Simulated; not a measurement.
# An excess hole in a model of glassy 41CaO–59Al₂O₃: relaxation energies, trap level and residence time

A hole caught in an insulating glass leaves charge in the network and can add optical absorption. How much it matters depends on how far the atoms relax around it, where its level then lies, and how soon heat frees it. These questions are worked here for one periodic cell of 109 atoms, Ca₁₂Al₃₄O₆₃. The first pass through the numbers contains a mistake, left standing until a check exposes it; the correction follows there.

## Two structures, two charge states

Let R₀ be the relaxed structure of the neutral cell and R_q that of the cell with one electron removed. Each charge state has its minimum on its own structure. Along the straight path between them, with coordinate Q, the harmonic approximation gives

E_q(Q) = E_q(R_q) + ½K_q(Q − Q_q)²

E₀(Q) = E₀(R₀) + ½K₀(Q − Q₀)²

The energy of each state on the other's structure, less its own minimum, is a relaxation energy:

λ_q = E_q(R₀) − E_q(R_q) = ½K_q(Q_q − Q₀)²

λ₀ = E₀(R_q) − E₀(R₀) = ½K₀(Q_q − Q₀)²

They are equal if K_q = K₀. The first equality in each line needs no parabola.

The vertical level is minus the energy needed to remove an electron at fixed atoms:

V(R) = E(N) − E(N−1) = E₀(R) − E_q(R)

Subtracting its values on the two structures gives an identity:

V(R_q) − V(R₀) = [E₀(R_q) − E₀(R₀)] + [E_q(R₀) − E_q(R_q)] = λ₀ + λ_q

## From eigenvalues to the vertical level

The Kohn–Sham energy depends on the occupations fᵢ directly and through the orbitals. With H the Kohn–Sham Hamiltonian,

∂E/∂fⱼ = ⟨ψⱼ|H|ψⱼ⟩ + Σᵢ fᵢ [⟨∂ψᵢ/∂fⱼ|H|ψᵢ⟩ + ⟨ψᵢ|H|∂ψᵢ/∂fⱼ⟩]

Since Hψᵢ = εᵢψᵢ, the bracket is εᵢ ∂⟨ψᵢ|ψᵢ⟩/∂fⱼ, which vanishes because the orbitals stay normalised. What remains is Janak's theorem, ∂E/∂fⱼ = εⱼ. Filling the trap level from f = 0 to f = 1 on R_q therefore gives

V(R_q) = ∫₀¹ ε(f) df

The approximation is to take ε as linear between its value in the charged cell, ε_q, and in the neutral cell, ε₀:

ε(f) = ε_q + (ε₀ − ε_q)f

V_SJ = ε_q + ½(ε₀ − ε_q) = ½(ε₀ + ε_q)

The slope U = ε₀ − ε_q is the curvature of E(N). It holds the self-interaction of the localised state, which is positive, and the interaction with periodic images and background, which is negative.

## The numbers, first attempt

| quantity | symbol | value | unit | origin |
| --- | --- | --- | --- | --- |
| energy of the neutral cell on its own structure R₀, less −76242 eV | E_0(R_0) | 0.10925 | eV | computed [1] |
| energy of the charged cell on R₀ (first step of its relaxation), same zero | E_q(R_0) | −6.01378 | eV | computed [1] |
| energy of the charged cell on its relaxed structure R_q | E_q(R_q) | −6.13562 | eV | computed [1] |
| energy of the neutral cell on R_q | E_0(R_q) | 0.34735 | eV | computed [1] |
| highest filled level of the neutral cell on R₀, on the runs' scale (zero at the mean electrostatic potential) | ε_0(R_0) | 6.2744 | eV | computed [1] |
| highest filled level of the neutral cell on R_q | ε_0(R_q) | 7.0611 | eV | computed [1] |
| the same level in the charged cell on R_q (now empty in one spin) | ε_q(R_q) | 6.2246 | eV | computed [1] |
| distance from the highest filled to the lowest empty level of the neutral cell on R₀, zone centre (either may be an isolated state) | E_g | 3.94 | eV | computed [1] |
| temperature | T | 300 | K | chosen condition |
| attempt frequency | ν | 1.00×10¹³ | 1/s | assumed, of the order of a lattice vibration |
| unscreened image energy of a unit point charge in this cell, αe²/(8πε₀V^(1/3)) | u | 1.90 | eV | from the cell, by an Ewald sum |

[1] Computed: unnamed code, Kohn-Sham DFT, RPBE, PAW, plane waves.

Constants: k_B = 8.6173×10⁻⁵ eV/K.

The spin moments show where the hole sits after relaxation.

Atoms with the largest spin moments in the charged, relaxed cell (moments in spheres about the atoms) (computed: unnamed code, Kohn-Sham DFT, RPBE, PAW, plane waves):

| atom | moment (μB) | share of the summed magnitudes |
| --- | --- | --- |
| O | 0.24 | 0.28 |
| O | 0.076 | 0.090 |
| O | 0.074 | 0.087 |

One oxygen atom carries the largest share, but the three listed together hold less than half. The hole is only partly localised.

The charged cell relaxes by

λ_q = −6.01378 − (−6.13562) = 0.122 eV

The strain energy of the network is the energy between the same two structures, for which the charged cell supplies both values:

λ₀ = −6.01378 − (−6.13562) = 0.122 eV

The two agree, as equal parabolas require, and the level should move by twice 0.122 eV, or about 0.24 eV.

## The check that fails

The vertical levels test this shift directly:

V(R₀) = 0.10925 − (−6.01378) = 6.1230 eV

V(R_q) = 0.34735 − (−6.13562) = 6.4830 eV

Their difference is 0.360 eV, not about 0.24 eV. An identity cannot fail, so one of the relaxation energies is wrong.

The fault is in λ₀. It was counted from the charged cell, which merely repeated λ_q and made the agreement empty. Each relaxation energy belongs to one charge state on both structures, and the strain energy belongs to the neutral one:

λ₀ = 0.34735 − 0.10925 = 0.238 eV

λ_q + λ₀ = 0.122 + 0.238 = 0.360 eV

The identity now holds.

## Eigenvalues and residence time

The neutral cell's eigenvalue moves further than the vertical level:

Δε = 7.0611 − 6.2744 = 0.787 eV

The midpoint and the curvature on R_q are

V_SJ = (7.0611 + 6.2246)/2 = 6.6428 eV

U = 7.0611 − 6.2246 = 0.837 eV

On R₀ the eigenvalue already stands above the vertical level:

δ(R₀) = 6.2744 − 6.1230 = 0.15 eV

For thermal release, the hole is taken to return to the frontier level of the unrelaxed network. This raises the energy from E_q(R_q) to E_q(R₀), a cost of λ_q. Taking that cost as the barrier, the escape rate is k = ν exp(−λ_q/k_BT). The chance of still being trapped decays as exp(−kt), and the mean stay is

τ = ∫₀^∞ exp(−kt) dt = 1/k = ν⁻¹ exp(λ_q/k_BT)

τ = exp[0.122/(8.6173×10⁻⁵ × 300)]/(1.00×10¹³ s⁻¹) = 1.1×10⁻¹¹ s

| quantity | estimate | reference | unit | estimate less reference |
| --- | --- | --- | --- | --- |
| vertical level on R_q: midpoint of two eigenvalues against the difference of total energies | 6.6428 | 6.4830 (a) | eV | +0.16 |
| the neutral cell's eigenvalue alone against the same difference | 7.0611 | 6.4830 (a) | eV | +0.58 |
| relaxation energy of the charged cell against the strain energy of the neutral one (equal for equal parabolas) | 0.122 | 0.238 (a) | eV | −0.116 (−49 %) |

(a) Full calculation, as in [1].

## What the comparison shows

The reference is the total-energy difference from the same RPBE calculations, so the midpoint test concerns only the linearity of ε(f), not the functional. The midpoint removes most of the error of the neutral eigenvalue, but it remains 0.16 eV too high, a large error beside a level shift of 0.360 eV.

The sign shows that ε(f) runs, on average, below the straight line. This is expected if the orbital changes its shape or site as it empties. The levels of the full calculation make mixing with other oxygen states a likely cause. On R_q the highest filled level of the neutral cell stands roughly 0.65 eV above the next one, but the emptied level of the charged cell lies only about 0.09 eV above the filled levels, where mixing is easy.

λ_q is about half of λ₀. The curvatures may differ, or the charge on R₀ may occupy a more extended state, lower in energy than the trapped state would be there. The four energies cannot separate these causes, but the spin moments support the second. In the full calculation the hole on R₀ is spread more widely: the largest moment on one atom is about 0.09 μB there, against 0.24 μB after relaxation. A difference in curvature is not excluded.

## How far to trust the energies

The largest doubt is the cell size. If the hole is already localised on R₀, its image energy is screened by the electrons alone there (ε∞) and by electrons and ions on R_q (ε_s). λ_q then lacks u(1/ε∞ − 1/ε_s). In linear response the two parabolas of a localised charge are equal, so λ₀ lacks the same term: the neutral cell on R_q keeps the ionic polarisation. If the hole is instead spread over the cell on R₀, λ_q is too large by about u/ε_s. The spin moments on R₀ put this hole between the two cases.

The dielectric constants of this model were not computed. With rough oxide values of 3 and 10, the first term is about 0.4 eV and the second about 0.2 eV for a point charge; a spread hole would have less. The correction can thus exceed λ_q itself, and in the second case could remove the binding altogether.

The time inherits this doubt, since at 300 K each 0.06 eV changes it tenfold. A true barrier above λ_q would lengthen it. The frontier level of a small cell is also not a mobility edge, and another sample of the glass would have other traps. This model is, besides, held under a computed pressure of about 9 GPa, so it is not the glass at ambient pressure.

In this model, then, the relaxation energies are 0.122 eV for the charged cell and 0.238 eV for the neutral one, and the vertical level rises by 0.360 eV, a small part of the computed 3.94 eV gap. The midpoint gives only a rough vertical energy. The uncorrected estimate is a stay of some ten picoseconds: a shallow, short-lived trap whose binding is not yet secure.

## The next calculation

The next step is to relax the hole again with a hybrid functional whose exact exchange is set to make E(N) nearly straight between whole electron numbers, and to compute ε∞ and ε_s for the size correction. RPBE spreads holes too widely, so the hybrid should raise both relaxation energies, move the level further into a wider gap and lengthen the stay, while reducing the self-interaction part of U. The size correction would raise λ₀; it could raise or lower λ_q, because the hole on R₀ is neither fully localised nor evenly spread.

Measured cost of this study's runs, whether or not they are used above (Ca12Al34O63, 109 atoms, k-mesh 1×1×1, cutoff 420 eV), all on 4 threads of Arm Neoverse V1, shared host:

| run | level | charge | runs | wall time |
| --- | --- | --- | --- | --- |
| relaxation of atoms | RPBE | 0 | 1 | 88 s |
| SCF and DOS | RPBE | 0 | 2 | 22 to 25 s each |
| relaxation of atoms | RPBE, spin-polarised | -1 | 1 | 61 s |
| SCF and DOS | RPBE, spin-polarised | +1 | 2 | 79 to 86 s each |
| relaxation of atoms | RPBE, spin-polarised | +1 | 1 | 6 min |
